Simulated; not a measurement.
# Debugging a many-body input for OsClF (1T monolayer (Janus))

A first try at the G0W0 gap of OsClF (1T monolayer (Janus)), what the program said, and an input that works.

Calculated with an electronic-structure code; G0W0 on PBEsol, plane waves, PAW.

**1. Starting point**

The cell holds 3 atoms: 1 Os, 1 F and 1 Cl. Cell: a = 3.437 Å, b = 3.437 Å, c = 27.400 Å, α = 90.0°, β = 90.0°, γ = 120.0°. Vacuum lies along c.

The structure was relaxed with PBEsol. The runs that relaxed it are not among those shown. Spin-orbit coupling is left out unless a step names it. The default PAW set here is soft_2. Its files were made with PBE. The Coulomb interaction is cut off across the vacuum.

**2. First try**

Contents of input.yaml:

```yaml
crystal:
  lattice:
    - [3.436665523, 0.0, 0.0]
    - [-1.7183327615, 2.9762396473, 0.0]
    - [0.0, 0.0, 27.4]
  atoms:
    - { symbol: Os, position: [0.0, 0.0, 0.4997844686] }
    - { symbol: F, position: [0.3333333333, 0.6666666667, 0.5383268883] }
    - { symbol: Cl, position: [0.6666666667, 0.3333333333, 0.4616731117] }
  periodic: [true, true, false]
kpoints:
  mp_grid: { grid: [6, 6, 1] }
hamiltonian:
  xc: pbesol
scf:
  occupations: { method: fixed }
gw:
  n_empty_bands: 295
  ecut_chi: 60
  qp_bands: [v2, c2]
  qp_kpoints: band_edges
  screening: { model: analytic_continuation }
```

Started as:

```bash
dft run input.yaml --threads 8 --pin off --max-ram 13824MiB --backend cpu --events-out ev --progress --plain --runs-dir out
```

Numbers of over 12 decimals in the logs are rounded to 6 here.

Log:

```text
Error: YAML parse error: error: line 22 column 23: unknown variant `analytic_continuation`, expected one of godby_needs, contour_deformation
  --> <input>:22:23
   |
20 |   qp_bands: [v2, c2]
21 |   qp_kpoints: band_edges
22 |   screening: { model: analytic_continuation }
   |                       ^ unknown variant `analytic_continuation`, expected one of godby_needs, contour_deformation
```

It took 0.03 s on 8 threads of Arm Neoverse N1, shared host; peak memory 0.022 GiB.

Q: What is the fault?

The run ended with an error.

The program's message: “Error: YAML parse error: error: line 22 column 23: unknown variant `analytic_continuation`, expected one of godby_needs, contour_deformation”

The fault: unknown screening model. The program knows two models, a plasmon pole and contour deformation.

**3. A better input**

G0W0 replaces the xc potential by the self-energy, built once from these orbitals. Only a window of levels is corrected, while the sums run over the empty bands that the input names.

input.yaml, as its differences from that of step 2:

```diff
@@ -16,7 +16,8 @@
   occupations: { method: fixed }
+  convergence: { dr2_threshold: 1.0e-10 }
 gw:
-  n_empty_bands: 295
-  ecut_chi: 60
+  n_empty_bands: 372
+  ecut_chi: 70.0
   qp_bands: [v2, c2]
   qp_kpoints: band_edges
-  screening: { model: analytic_continuation }
+  screening: { model: contour_deformation }
```

Log:

```text
[...]
Crystal: 3 atoms, lattice volume = 280.257 Å³
Basis set: ecut = 420 eV, 5431 PW (Γ)
Bands: 19, of which v1, the nominal top of the filled ones, is band 15 counted from 1 (14 counted from 0)
Symmetry: 6 space group operations
[...]
k-points: 7 of 36 (time reversal used)
[...]
SCF iter   1: F=—  HF=-13109.785636 eV  |F-HF|=—  |Δ(HF+E_count)|=         —  Δρ=5.45e-3  dr2=1.11e-1  ethr=1.77e-3  ⟨swp⟩=7.9  Hψ=869  notcnv=0  defer=14
[...]
SCF iter  11: F=-13109.766772 eV  HF=-13109.766772 eV  |F-HF|=2.18e-11  |Δ(HF+E_count)|=  4.27e-10  Δρ=1.48e-7  dr2=5.73e-11  ethr=1.00e-12  ⟨swp⟩=16.0  Hψ=739  notcnv=0
SCF 1 converged in 11 iterations: F = -13109.766772 eV  dr2 = 5.73e-11
[...]
NSCF: frozen V_eff on 7 k-points
G₀W₀ screening: q 1/7
[... further progress lines ...]
SCF converged after 11 iterations
Free energy (F): -13109.766772 eV
[...]
0    15     -4.9456   -23.2485     2.8396   -20.1833  0.6588    -5.1745    -5.1712  root
     0    16     -2.2989   -17.7188    -4.6236   -23.2400  0.6336    -1.3291    -1.4013  root
     0    17     -2.2989   -17.7188    -4.6236   -23.2400  0.6336    -1.3291    -1.4013  root
     1    14     -5.9645   -25.8354     3.5390   -22.1805  0.6269    -6.0816    -6.0804  root
     1    15     -4.8824   -25.1990     3.1539   -21.8347  0.6602    -5.0954    -5.0927  root
     1    16     -3.0112   -15.3230    -4.1071   -20.2692  0.6833    -2.1133    -2.1721  root
     1    17     -2.4100   -17.6333    -4.6714   -23.2056  0.6408    -1.4271    -1.5092  root
     2    14     -5.4333   -26.5921     3.4319   -23.0287  0.6498    -5.5660    -5.5648  root
[...]
6    14     -5.6768   -25.8148     2.8178   -22.8936  0.6537    -5.7808    -5.7802  root
     6    15     -5.2241   -26.3244     3.4462   -22.6859  0.6592    -5.4187    -5.4164  root
     6    16     -3.2443   -18.1385    -3.6857   -22.6788  0.6695    -2.3317    -2.3898  root
     6    17     -2.4930   -19.1533    -4.9912   -25.0377  0.6340    -1.5085    -1.5997  root
[key lines of the parts left out:]
Fermi energy:    -4.882430 eV
```

Wall time 2.4 min (8 threads); peak memory 4.9 GiB; 18 min of CPU time.

This step gave:

- bands summed: 387
- plane waves in the screening matrix: 391
- q-points in the mesh: 36
- G0W0 gap on the mesh: 2.551 eV
- k of the valence top: 0, 0.1667, 0
- k of the conduction bottom: 0, -0.5, 0
- starting gap on the mesh: 1.424 eV
- Z at the valence top: 0.6602
- Z at the conduction bottom: 0.6746
- least direct G0W0 gap on the computed points: 2.800 eV

The gap on the mesh goes from 1.42 eV to 2.55 eV, a correction of +1.13 eV. Between the two edge states, bare exchange in place of the xc potential would open the gap by 8.58 eV, and correlation takes back 7.45 eV.

**4. Results**

```
first try  : refused after 0.03 s
better run : G0W0 gap on the mesh 2.55 eV (6×6×1 mesh, 372 empty bands, screening to 70 eV)
```

What this shows: The second run differs in: empty bands, screening cutoff (eV) and frequency model. Bands and cutoff are finite, so the gap is not at the basis limit. The miss can reach some tenths of an eV and take either sign; the mesh is an error of its own. The mesh in the plane is coarse for a sheet; gap and any exciton binding can still move on denser ones. The runs have no spin polarisation. For a closed low-spin shell that is the natural state; where a d or f shell is open it is a constraint, and the gap is then not the crystal's own. With d states at the gap, one-shot GW leans hard on its start. The many-body steps are scalar-relativistic: spin-orbit coupling is not in them.

[Paths, hosts, dates, memory and timing lines, banners, echoed tables and standing remarks are left out of the program output.]

[Logs are printed without paths, hosts, clocks, repeated set-up lines and the standing remarks that a program may print on its own settings, such as how far it seeks lower states.]

[Runs of the session that timed out or met a known fault of the program may be left out.]

[Cells called generated may have been cut or substituted from an entry of the Crystallography Open Database or the Materials Project.]

[Hosts, paths, dates, database ids (printed as entryN), source tags and the programs' standing remarks are cut or masked in the printed files.]
